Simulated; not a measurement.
# Calculated records

### Simulated STM of Rh(110)-(1x3)-N, longbridge site

The cell holds 16 atoms: 15 Rh and 1 N. Cell: a = 11.400 Å, b = 2.687 Å, c = 23.427 Å, α = 90.0°, β = 90.0°, γ = 90.0°. Vacuum lies along c.

* method: plane-wave DFT, PBE-D3(BJ), built-in PAW; Tersoff-Hamann images (and 3 further levels or steps)
* program: unnamed code
* settings of one run: cutoff 420 eV, 6×22×1 k-mesh, Fermi-Dirac occupations, smearing width 0.05 eV, surface Rh(110)-(1x3)-N, longbridge site, biases (-0.1, -0.5, -1, 0.1, 0.5, 1) V, heights (2.5, 4) Å, PAW set soft 2
* cost: 6 runs, 16 min in all on 4 threads of AMD EPYC 7R13 (Zen 3), shared host (the runs of this entry)
* notes: The program’s warnings: xc potential rough in thin density. Windows of 0.1 eV or less hold few states of the mesh, so their images are sensitive to sampling. The in-plane cell was held at the value typed in, not relaxed. Spin-orbit coupling is left out, which matters for the bands of elements this heavy.
* work function: 5.13 eV
* filled states, sample bias -0.1 V, setpoint the mean density at 2.5 Å: corrugation 0.63 Å, highest over N
* filled states, sample bias -0.1 V, setpoint the mean density at 4 Å: corrugation 0.42 Å, highest over N
* filled states, sample bias -0.5 V, setpoint the mean density at 2.5 Å: corrugation 0.59 Å, highest over N
* filled states, sample bias -0.5 V, setpoint the mean density at 4 Å: corrugation 0.32 Å, highest over N
* filled states, sample bias -1 V, setpoint the mean density at 2.5 Å: corrugation 0.44 Å, highest over N
* filled states, sample bias -1 V, setpoint the mean density at 4 Å: corrugation 0.20 Å, highest over Rh
* empty states, sample bias +0.1 V, setpoint the mean density at 2.5 Å: corrugation 0.58 Å, highest over Rh
* empty states, sample bias +0.1 V, setpoint the mean density at 4 Å: corrugation 0.52 Å, highest over Rh
* empty states, sample bias +0.5 V, setpoint the mean density at 2.5 Å: corrugation 0.32 Å, highest over Rh
* empty states, sample bias +0.5 V, setpoint the mean density at 4 Å: corrugation 0.18 Å, highest over Rh
* empty states, sample bias +1 V, setpoint the mean density at 2.5 Å: corrugation 0.35 Å, highest over Rh
* empty states, sample bias +1 V, setpoint the mean density at 4 Å: corrugation 0.36 Å, highest over Rh

The bright spots lie over N or, by bias and height, over Rh in the filled states and over Rh in the empty states, with corrugations from 0.18 to 0.63 Å. Between 3 and 5 Å the density falls as exp(−2κz) with κ from 1.16 to 1.31 Å⁻¹, so the current drops by a factor of 10 to 14 per ångström.

[Hosts, paths, dates, database ids (printed as entryN), source tags and the programs' standing remarks are cut or masked in the printed files.]
